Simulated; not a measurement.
# AlGaAs2: gaps of superlattices

How does the period move the gap in AlGaAs2, and do the levels of theory agree on it?

Method: PBEsol, HSE06 and G0W0, plane waves, PAW.

The structure was built from a prototype and need not be the compound's stable phase.

### Step 1. The starting structure

The structure is tetragonal, space group P-4m2 (No. 115). The conventional cell has a = 4.013 Å, b = 4.013 Å, c = 5.653 Å, α = 90.00°, β = 90.00°, γ = 90.00°. Ga has 4 As at 2.45 to 2.46 Å nearest. As has 2 Al at 2.45 Å and 2 Ga at 2.45 Å nearest. Nearest to Al lie 4 As at 2.45 Å. It derives from GaAs. Farther neighbours are not listed.

The structure was relaxed with PBEsol. The default PAW set here is soft_2. Its files were made with PBE.

### Step 2. AlGaAs2, (GaAs)1(AlAs)1 along [001]: PBEsol

Levels along a band path, at the cheap level, show where the edges lie and whether the meshes to come will hold them.

This step: DFT, PBEsol, plane waves, PAW.

File input.yaml:

```yaml
crystal:
  lattice:
    - [4.0128705491, 0.0, 0.0]
    - [0.0, 4.012877171, 0.0]
    - [0.0, 0.0, 5.6530816987]
  atoms:
    - { symbol: Ga, position: [0.0, 0.0, 0.1248676123] }
    - { symbol: As, position: [0.5, 0.0, 0.3750789282] }
    - { symbol: Al, position: [0.5, 0.5, 0.6248220763] }
    - { symbol: As, position: [0.0, 0.5, 0.8746038701] }
kpoints:
  mp_grid: { grid: [6, 6, 4] }
  band_path:
    path:
      - [[0.0, 0.0, 0.0], [0.5, 0.0, 0.0], [0.5, 0.5, 0.0], [0.0, 0.5, 0.0], [0.0, 0.0, 0.0], [0.0, 0.0, 0.5], [0.5, 0.0, 0.5], [0.5, 0.5, 0.5], [0.0, 0.5, 0.5], [0.0, 0.0, 0.5]]
      - [[0.5, 0.0, 0.0], [0.5, 0.0, 0.5]]
      - [[0.0, 0.5, 0.0], [0.0, 0.5, 0.5]]
      - [[0.5, 0.5, 0.0], [0.5, 0.5, 0.5]]
    npoints: 10
hamiltonian:
  xc: pbesol
scf:
  occupations: { method: fermi_dirac, width: 0.02 }
  n_extra_bands: 5
output:
  eigenvalues: true
  forces: true
  stress: true
  write_density: true
  write_potential: true
  elf: true
  volumetric_format: npy
```

On the command line:

```bash
> dft run input.yaml --threads 3 --pin off --max-ram 92160MiB --backend cuda --events-out ev --progress --plain --runs-dir out --devices 1 --max-vram 13GiB  # rebuilt from the run's record
```

Numbers of over 12 decimals in the logs are rounded to 6 here.

Output:

```text
scf.n_extra_bands = 5 over 23 filled bands (N_el = 46.0): the run solves 28 bands
GPUs: using 1 of 1 available (devices: 1).
Engine: dft, x86_64-unknown-linux-gnu
Pseudopotentials: kind: paw
Pseudopotential: Ga, paw, valence charge 13, recommended cutoff 420 eV (normal), Ga.paw
Pseudopotential: As, paw, valence charge 15, recommended cutoff 420 eV (normal), As.paw
Pseudopotential: Al, paw, valence charge 3, recommended cutoff 420 eV (normal), Al.paw
Functional definition: PBEsol
  exchange = pbesol_x
  correlation = pbesol_c
device memory: the entry about to start is reckoned to put 2.2 GiB on a device that reports 58.3 GiB free (of which the cap on the GPU budget leaves the run 13.0 GiB)
GPU FFT provider: cuFFT
GPU libraries: cuBLAS 13.8.2, cuFFT 12.4.0, cuSOLVER 12.3.4
Crystal: 4 atoms, lattice volume = 91.032 Å³
Basis set: ecut = 420 eV, 1787 PW (Γ), exchange–correlation on 54×54×80 points (8 copies of the dense FFT grid, shifted against one another)
Bands: 28, of which v1, the nominal top of the filled ones, is band 23 counted from 1 (22 counted from 0)
Symmetry: 4 space group operations
Space group: Pmm2 (ITA 25), of the structure as read, at distance tolerance 4.5e-5 Å
k-points: 48 of 144 (time reversal used)
Non-local potential: Ga, projectors of the file, l = 0: 2, l = 1: 2, l = 2: 3, l = 3: 1
Non-local potential: As, projectors of the file, l = 0: 2, l = 1: 2, l = 2: 3, l = 3: 1
Non-local potential: Al, projectors of the file, l = 0: 2, l = 1: 2, l = 2: 1
PAW form: soft (Blöchl's): semilocal exchange-correlation on the pseudo side does not see the compensation charge
PAW frozen core: Ga, regenerated for the run's functional, and the local potential with it (the file was generated under x = pbe(κ = 0.804, μ = 0.219515), c = pbe(β = 0.066725))
PAW frozen core: As, regenerated for the run's functional, and the local potential with it (the file was generated under x = pbe(κ = 0.804, μ = 0.219515), c = pbe(β = 0.066725))
PAW frozen core: Al, regenerated for the run's functional, and the local potential with it (the file was generated under x = pbe(κ = 0.804, μ = 0.219515), c = pbe(β = 0.066725))
PAW one-centre angular grid: Ga, 590 points (default); XC on 64 Gauss nodes
PAW one-centre angular grid: As, 590 points (default); XC on 64 Gauss nodes
PAW one-centre angular grid: Al, 110 points (default); XC on 64 Gauss nodes
Initial density: superposition of atomic densities (neutral atoms: chi_scale 0, normalization atom), corrected by the library's trained network
Initial wavefunctions: pseudopotential atomic-orbital guess
GPU buffer pool allocated for 29160 grid points (all kernels)
GPU transforms: local potential and band sums: pruned to the plane-wave sphere, on 27×27×40
Functional: x = pbesol(κ = 0.804, μ = 0.123457), c = pbesol(β = 0.046)
SCF iter   1: F=—  HF=-13895.277621 eV  |F-HF|=—  |Δ(HF+E_count)|=         —  Δρ=2.88e-3  dr2=1.28e-2  ethr=1.77e-3  ⟨swp⟩=7.3  Hψ=6148  notcnv=0
preconditioner: auto → Resta (q_TF=auto, 2.435 Å⁻¹)  ε∞=3.5  [insulator: Δε(μ)=0.991 eV  Ē_g=12.519 eV  σ=0.020 eV  W_gap=1.00  n_scr=20 (ndim 8)  ℏωp=19.8 eV  f_vac=0.036  D(μ)=0.00/eV (n_scr^D=0)  ε∞_Penn≈3.5]
SCF iter   2: F=—  HF=-13895.273139 eV  |F-HF|=—  |Δ(HF+E_count)|=   4.48e-3  Δρ=1.56e-3  dr2=3.60e-3  ethr=2.79e-5  ⟨swp⟩=2.9  Hψ=2975  notcnv=0
SCF iter   3: F=—  HF=-13895.272687 eV  |F-HF|=—  |Δ(HF+E_count)|=   4.51e-4  Δρ=4.87e-4  dr2=3.56e-4  ethr=7.83e-6  ⟨swp⟩=2.3  Hψ=2082  notcnv=0
SCF iter   4: F=—  HF=-13895.272752 eV  |F-HF|=—  |Δ(HF+E_count)|=   6.48e-5  Δρ=2.02e-4  dr2=5.06e-5  ethr=7.75e-7  ⟨swp⟩=2.0  Hψ=1968  notcnv=0
SCF iter   5: F=—  HF=-13895.272876 eV  |F-HF|=—  |Δ(HF+E_count)|=   1.24e-4  Δρ=1.09e-4  dr2=8.81e-6  ethr=1.10e-7  ⟨swp⟩=2.0  Hψ=1961  notcnv=0
SCF iter   6: F=—  HF=-13895.272886 eV  |F-HF|=—  |Δ(HF+E_count)|=   9.83e-6  Δρ=1.84e-5  dr2=2.87e-7  ethr=1.92e-8  ⟨swp⟩=2.0  Hψ=1961  notcnv=0
SCF iter   7: F=-13895.272886 eV  HF=-13895.272886 eV  |F-HF|=1.37e-8  |Δ(HF+E_count)|=   4.43e-7  Δρ=4.65e-6  dr2=1.56e-8  ethr=2.17e-10  ⟨swp⟩=8.3  Hψ=10568  notcnv=0
SCF 1 converged in 7 iterations: F = -13895.272886 eV  dr2 = 1.56e-8
[...]
device memory: the entry about to start is reckoned to put 1.3 GiB on a device that reports 58.1 GiB free (of which the cap on the GPU budget leaves the run 13.0 GiB)
NSCF: frozen V_eff on 124 k-points
SCF converged after 7 iterations
Free energy (F): -13895.272886 eV
Harris-Foulkes:  -13895.272886 eV  (|F-HF|=1.37e-8)
Internal energy: -13895.272886 eV  (E = F + TS)
E sigma→0 (E₀):  -13895.272886 eV
Fermi energy:    7.589155 eV
--- Per-component energies (eV) ---
  E_band       = -594.432667
  E_kinetic    = 345.865876
  E_local      = -6335.405577  (includes V_loc(G=0)·N_el)
  E_nonlocal   = -899.689608
  E_hartree    = 3247.414149
  E_xc         = -265.048069
  E_vxc        = -245.545088  (∫ρ·V_xc dr)
  E_paw        = -5991.302539  (= ΣΔE_a)
  E_vpaw       = 45.518609  (= ΣTr[D̂ρ^β])
  E_aug_tail   = -0.000126  (compensation charges beyond the density's cutoff)
  E_ewald      = -3999.921967
  E_core_change = 2.814974  (= ΣΔE_core)
  E_smearing   = -0.000000  (= −TS)
  E_closure    = 0.000000  (closes the sum)
  Σ components = -13895.272886   (vs F -13895.272886, Δ=0.00e0)
--- Forces (eV/Å), atoms counted from 1 ---
  atom   1  Ga     0.00000000     0.00000000    -0.00196093
  atom   2  As     0.00000000     0.00000000    -0.00071563
  atom   3  Al     0.00000000     0.00000000     0.00164112
  atom   4  As     0.00000000     0.00000000     0.00103458
  max |Σ_I F_I| component: 8.60e-7 eV/Å
--- Stress (GPa, compression-positive) ---
        0.000049       0.000000       0.000000
        0.000000      -0.000883       0.000000
        0.000000       0.000000      -0.001509
  P = ⅓ Tr σ = -0.0008 GPa (-0.008 kbar)
--- Band table (eV; the first three rows and the last of 48) ---
  k-point 0: bands = [... 19 lower, 4.6557, 7.0542, 7.0840, 7.0841, 8.0931, 8.4906, 9.1527, 11.0634, ... 1 higher]
  k-point 1: bands = [... 19 lower, 4.8901, 5.4410, 6.5126, 6.5128, 8.5383, 9.4242, 10.0376, 10.3863, ... 1 higher]
  k-point 2: bands = [... 19 lower, 5.4624, 5.4629, 5.6756, 5.6762, 9.0572, 9.4591, 10.5155, 10.5917, ... 1 higher]
  k-point 47: bands = [... 19 lower, 3.6416, 3.8193, 4.0016, 4.0017, 11.5014, 11.5022, 11.9003, 12.5089, ... 1 higher]
```

Elapsed: 6.6 s, on 1 × NVIDIA H100 80GB HBM3 (shared by 6 runs) with 3 threads of AMD EPYC 7R13 (Zen 3), shared host; peak memory 0.96 GiB.

The column dr2 measures how far the density is from self-consistency, as an energy; F and HF (Harris–Foulkes) agree once it is small.

This step gave:

```
pressure             : -7.81e-4 GPa
filled bands         : 23
gap                  : 1.009 eV
valence top at       : Γ
conduction bottom at : Γ
least direct gap     : 1.009 eV
```

The gap is direct, at Γ.

### Step 3. AlGaAs2, (GaAs)1(AlAs)1 along [001]: G0W0

G0W0 replaces the xc potential by the self-energy, built once from these orbitals. Only a window of levels is corrected, while the sums run over the empty bands that the input names.

This step: G0W0 on PBEsol, plane waves, PAW.

input.yaml, the sections that differ from step 2:

```yaml
kpoints:
  mp_grid: { grid: [4, 4, 4] }
scf:
  occupations: { method: fixed }
gw:
  n_empty_bands: 271
  ecut_chi: 120.0
  qp_bands: [v2, c2]
  qp_kpoints: band_edges
  screening: { model: contour_deformation }
# crystal, hamiltonian: as in step 2
# output: removed
```

Output:

```text
GPUs: using 1 of 1 available (devices: 1).
[...]
GPU FFT provider: cuFFT
GPU libraries: cuBLAS 13.8.2, cuFFT 12.4.0, cuSOLVER 12.3.4
Crystal: 4 atoms, lattice volume = 91.032 Å³
Basis set: ecut = 420 eV, 1787 PW (Γ)
Bands: 28, of which v1, the nominal top of the filled ones, is band 23 counted from 1 (22 counted from 0)
Symmetry: 4 space group operations
[...]
k-points: 27 of 64 (time reversal used)
[...]
GPU buffer pool allocated for 29160 grid points (all kernels)
[...]
SCF iter   1: F=—  HF=-13895.186298 eV  |F-HF|=—  |Δ(HF+E_count)|=         —  Δρ=2.42e-3  dr2=8.55e-3  ethr=1.77e-3  ⟨swp⟩=4.0  Hψ=2786  notcnv=0  defer=73
[...]
SCF iter   7: F=-13895.182177 eV  HF=-13895.182177 eV  |F-HF|=1.23e-8  |Δ(HF+E_count)|=   4.00e-7  Δρ=3.74e-6  dr2=1.13e-8  ethr=2.17e-10  ⟨swp⟩=8.4  Hψ=3256  notcnv=0
SCF 1 converged in 7 iterations: F = -13895.182177 eV  dr2 = 1.13e-8
[...]
NSCF: frozen V_eff on 27 k-points, pencils in batches of 32, up to order 112
[...]
NSCF: frozen V_eff on 27 k-points
G₀W₀ screening: q 1/27
[... further progress lines ...]
SCF converged after 7 iterations
Free energy (F): -13895.182177 eV
[...]
Internal energy: -13895.182177 eV  (E = F + TS)
E sigma→0 (E₀):  -13895.182177 eV
Fermi energy:    7.099142 eV
[...]
--- Band table (eV; the first three rows and the last of 27) ---
  k-point 0: bands = [... 19 lower, 4.6665, 7.0656, 7.0990, 7.0991, 8.1015, 8.4938, 9.1597, 11.0666, ... 1 higher]
  k-point 1: bands = [... 19 lower, 4.9011, 5.4511, 6.5260, 6.5261, 8.5425, 9.4292, 10.0470, 10.3905, ... 1 higher]
  k-point 2: bands = [... 19 lower, 5.4737, 5.4742, 5.6877, 5.6884, 9.0613, 9.4631, 10.5213, 10.5988, ... 1 higher]
  k-point 26: bands = [... 19 lower, 3.6524, 3.8290, 4.0085, 4.0085, 11.5088, 11.5096, 11.9121, 12.5175, ... 1 higher]
--- G₀W₀: contour deformation, 7 samples at zero and on the imaginary axis and 1 off it, 64 q-points, 271 empty bands' worth ---
  eigenvalues of the whole cell's RPA ε∞ on this k-mesh (on a slab, of 1 + 4πα/V) = 17.2057, 20.6024, 20.6059; static W/v taken at q = 0 is 0.050077
  gw.qp_kpoints: band_edges: 10 of 27 stored k-points solved, in 1 pass; an edge of the gap read off the rows below is read off those points alone
    valence top: of the k-points left out ik 4 came nearest to being solved in a further pass, in band 23 (counted from 1, as in the quasiparticle table): it holds the edge there only if its correction is more favourable than any solved in that band by at least 0.565 eV; those differ by 0.090 eV
    conduction bottom: of the k-points left out ik 4 came nearest to being solved in a further pass, in band 24 (counted from 1, as in the quasiparticle table): it holds the edge there only if its correction is more favourable than any solved in that band by at least 0.584 eV; those differ by 0.318 eV
    ik  band        ε_KS         Σx   Σc(E_QP)       V_xc       Z   E_QP_lin       E_QP  E_QP is
     0    22      7.0990   -16.3656     1.2146   -14.6656  0.7596     6.6071     6.6136  root
     0    23      7.0991   -16.3654     1.2145   -14.6655  0.7596     6.6073     6.6138  root
     0    24      8.1015   -10.5024    -3.7698   -14.6510  0.7731     8.4837     8.4803  root
     0    25      8.4938    -6.4462    -3.7506   -10.2612  0.7769     8.5583     8.5582  root
     1    22      6.5260   -15.9193     1.3685   -14.0526  0.7547     6.0205     6.0279  root
     1    23      6.5261   -15.9191     1.3684   -14.0526  0.7547     6.0207     6.0281  root
     1    24      8.5425    -6.8354    -3.7747   -10.7253  0.7751     8.6580     8.6577  root
     1    25      9.4292    -7.4178    -4.0067   -11.5791  0.7693     9.5844     9.5839  root
[...]
24    22      4.6883   -15.4176     1.9934   -12.8817  0.7329     4.1346     4.1459  root
    24    23      4.7161   -15.3593     2.0949   -12.6888  0.7309     4.1276     4.1406  root
    24    24      8.4492    -6.1300    -3.7026    -9.8934  0.7796     8.5101     8.5101  root
    24    25      8.4505    -6.1292    -3.7028    -9.8929  0.7796     8.5114     8.5113  root
```

The job ended after 23 s (1 × NVIDIA H100 80GB HBM3 (shared by 6 runs) with 3 threads; peak memory 1.6 GiB; 29 s of CPU time).

Numbers from this step:

| Property | Result |
| --- | --- |
| bands summed | 294 |
| RPA ε∞ on this mesh (eigenvalues) | 17.21, 20.60, 20.61 |
| plane waves in the screening matrix | 263 |
| q-points in the mesh | 64 |
| G0W0 gap on the mesh | 1.772 eV |
| k of the valence top | 0, 0, 0 |
| k of the conduction bottom | 0, -0.5, -0.5 |
| starting gap on the mesh | 1.002 eV |
| Z at the valence top | 0.7596 |
| Z at the conduction bottom | 0.7737 |
| least direct G0W0 gap on the computed points | 1.867 eV |

The gap on the mesh goes from 1.00 eV to 1.77 eV, a correction of +0.77 eV. Between the two edge states, bare exchange in place of the xc potential would open the gap by 5.66 eV, and correlation takes back 4.90 eV.

### Step 4. AlGaAs2, (GaAs)1(AlAs)1 along [001]: HSE06

The screened hybrid is the usual rung above semilocal functionals: a quarter of exact exchange, cut off beyond a few ångström.

This step: DFT, HSE06, plane waves, PAW.

File input.yaml:

```yaml
crystal:
  lattice:
    - [4.0128705491, 0.0, 0.0]
    - [0.0, 4.012877171, 0.0]
    - [0.0, 0.0, 5.6530816987]
  atoms:
    - { symbol: Ga, position: [0.0, 0.0, 0.1248676123] }
    - { symbol: As, position: [0.5, 0.0, 0.3750789282] }
    - { symbol: Al, position: [0.5, 0.5, 0.6248220763] }
    - { symbol: As, position: [0.0, 0.5, 0.8746038701] }
kpoints:
  mp_grid: { grid: [4, 4, 4] }
  band_path:
    path:
      - [0.0, 0.0, 0.0]
      - [0.5, 0.0, 0.0]
      - [0.5, 0.5, 0.0]
      - [0.0, 0.5, 0.0]
      - [0.0, 0.0, 0.5]
      - [0.5, 0.0, 0.5]
      - [0.5, 0.5, 0.5]
      - [0.0, 0.5, 0.5]
    npoints: 1
hamiltonian:
  xc: hse06
scf:
  occupations: { method: fixed }
  n_extra_bands: 5
output:
  eigenvalues: true
  write_density: true
  write_potential: true
  elf: true
  volumetric_format: npy
```

Output:

```text
[...]
GPUs: using 1 of 1 available (devices: 1).
[...]
davidson cushion auto → on  (no smearing: the cushion is to keep the highest requested band from converging to the state above it; pin scf.eigensolver.cushion to override)
[...]
GPU FFT provider: cuFFT
GPU libraries: cuBLAS 13.8.2, cuFFT 12.4.0, cuSOLVER 12.3.4
Crystal: 4 atoms, lattice volume = 91.032 Å³
Basis set: ecut = 420 eV, 1787 PW (Γ)
Bands: 28, of which v1, the nominal top of the filled ones, is band 23 counted from 1 (22 counted from 0)
Symmetry: 4 space group operations
[...]
k-points: 27 of 64 (time reversal used)
[...]
GPU buffer pool allocated for 29160 grid points (all kernels)
[...]
SCF iter   1: F=—  HF=-14034.334729 eV  |F-HF|=—  |Δ(HF+E_count)|=         —  Δρ=1.40e-3  dr2=2.89e-3  ethr=1.77e-3  ⟨swp⟩=7.9  Hψ=3238  notcnv=0
[...]
hybrid SCF converged: 2 outer / 11 inner (+3 warm-up), last move |dexx| = 2.22e-6 eV, tail = 1.18e-7 eV
Stability not checked: this state was not tested for a lower state beside it, because the functional holds exact exchange (a hybrid, or Hartree-Fock), whose exchange loop this test does not read (fock_operator; see scf.lower_state_search)
Free energy (F): -14037.837607 eV
Frozen-core exchange: fock
[...]
Internal energy: -14037.837607 eV  (E = F + TS)
E sigma→0 (E₀):  -14037.837607 eV
Fermi energy:    6.774758 eV
[...]
--- Band table (eV; the first three rows and the last of 27) ---
  k-point 0: bands = [... 19 lower, 4.1290, 6.7701, 6.7702, 6.7748, 8.7251, 8.9063, 9.6563, 11.6184, ... 1 higher]
  k-point 1: bands = [... 19 lower, 4.3887, 5.1753, 6.1673, 6.1675, 8.9857, 9.9244, 10.6447, 10.9207, ... 1 higher]
  k-point 2: bands = [... 19 lower, 5.0177, 5.0185, 5.2604, 5.2613, 9.5498, 9.9281, 11.1243, 11.1798, ... 1 higher]
  k-point 26: bands = [... 19 lower, 3.1033, 3.2318, 3.4885, 3.4887, 12.0428, 12.0437, 12.6586, 13.2066, ... 1 higher]
```

The job ended after 22 s (1 × NVIDIA H100 80GB HBM3 (shared by 6 runs) with 3 threads; peak memory 1.2 GiB; 28 s of CPU time).

Numbers from this step:

```
gap                     : 1.876 eV
valence top at          : Γ
conduction bottom at    : T
least direct gap        : 1.950 eV
exact-exchange fraction : 0.25
```

The gap stands +0.87 eV against PBEsol, and the conduction bottom moves to (0.000, 0.500, 0.500).

### Step 5. AlGaAs2, (GaAs)1(AlAs)1 along [001]: PBEsol+SOC

The many-body steps leave out spin-orbit coupling, so its effect is taken from a two-component run, with twice the bands.

This step: DFT, PBEsol with spin-orbit coupling, plane waves, PAW.

Changes to input.yaml since step 4:

```diff
@@ -11,3 +11,3 @@
 kpoints:
-  mp_grid: { grid: [4, 4, 4] }
+  mp_grid: { grid: [6, 6, 4] }
   band_path:
@@ -24,11 +24,12 @@
 hamiltonian:
-  xc: hse06
+  xc: pbesol
 scf:
-  occupations: { method: fixed }
-  n_extra_bands: 5
+  occupations: { method: fermi_dirac, width: 0.02 }
+  n_extra_bands: 10
+magnetization:
+  noncollinear: true
+  spin_orbit: true
 output:
   eigenvalues: true
-  write_density: true
-  write_potential: true
-  elf: true
-  volumetric_format: npy
+  forces: true
+  stress: true
```

Output:

```text
[...]
GPUs: using 1 of 1 available (devices: 1).
[...]
non-collinear run that drives no moment, with spin-orbit: no starting moment large enough to seed its density (crystal.atoms[].spin), no starting occupations that ask for one, no magnetisation constraint and no magnetic field, so the semilocal B_xc is pinned to zero
[...]
GPU FFT provider: cuFFT
GPU libraries: cuBLAS 13.8.2, cuFFT 12.4.0, cuSOLVER 12.3.4
Crystal: 4 atoms, lattice volume = 91.032 Å³
Basis set: ecut = 420 eV, 1787 PW (Γ), exchange–correlation on 54×54×80 points (8 copies of the dense FFT grid, shifted against one another)
Bands: 56, of which v1, the nominal top of the filled ones, is band 46 counted from 1 (45 counted from 0)
Symmetry: 4 space group operations + 4 with time reversal
[...]
k-points: 48 of 144 (time reversal used)
[...]
--- Forces (eV/Å), atoms counted from 1 ---
  atom   1  Ga     0.00000000     0.00000000    -0.00195809
  atom   2  As     0.00000000     0.00000000    -0.00108829
  atom   3  Al     0.00000000     0.00000000     0.00164254
  atom   4  As     0.00000000     0.00000000     0.00140518
  max |Σ_I F_I| component: 1.34e-6 eV/Å
--- Stress (GPa, compression-positive) ---
       -0.005622       0.000000       0.000000
        0.000000      -0.006537       0.000000
        0.000000       0.000000      -0.006451
  P = ⅓ Tr σ = -0.0062 GPa (-0.062 kbar)
--- Band table (eV; the first three rows and the last of 48) ---
  k-point 0: bands = [... 42 lower, 7.1672, 7.1672, 7.1880, 7.1880, 8.0946, 8.0946, 8.4905, 8.4905, ... 6 higher]
  k-point 1: bands = [... 42 lower, 6.4329, 6.4329, 6.5950, 6.5950, 8.5383, 8.5383, 9.4244, 9.4244, ... 6 higher]
  k-point 2: bands = [... 42 lower, 5.6149, 5.6149, 5.7435, 5.7435, 9.0570, 9.0570, 9.4582, 9.4582, ... 6 higher]
  k-point 47: bands = [... 42 lower, 4.0010, 4.0010, 4.0144, 4.0144, 11.4874, 11.4874, 11.4999, 11.4999, ... 6 higher]
[key lines of the parts left out:]
SCF converged after 8 iterations
Magnetization: |M| = 0.0000 μB,  M = (+0.0000, +0.0000, +0.0000) μB
Free energy (F): -13895.592480 eV
Fermi energy:    7.636538 eV
```

The job ended after 10 s (1 × NVIDIA H100 80GB HBM3 (shared by 6 runs) with 3 threads; peak memory 1 GiB; 17 s of CPU time).

This step gave:

```yaml
pressure: -0.006203 GPa
gap: 0.9066 eV
valence_top_at: Γ
conduction_bottom_at: Γ
least_direct_gap: 0.9066 eV
```

The gap stands −0.10 eV against PBEsol.

(Continued in part 2 of 4.)

[Paths, hosts, dates, memory and timing lines, banners, echoed tables and standing remarks are left out of the program output.]

[Logs are printed without paths, hosts, clocks, repeated set-up lines and the standing remarks that a program may print on its own settings, such as how far it seeks lower states.]

[Runs of the session that timed out or met a known fault of the program may be left out.]

[Cells called generated may have been cut or substituted from an entry of the Crystallography Open Database or the Materials Project.]

[Hosts, paths, dates, database ids (printed as entryN), source tags and the programs' standing remarks are cut or masked in the printed files.]
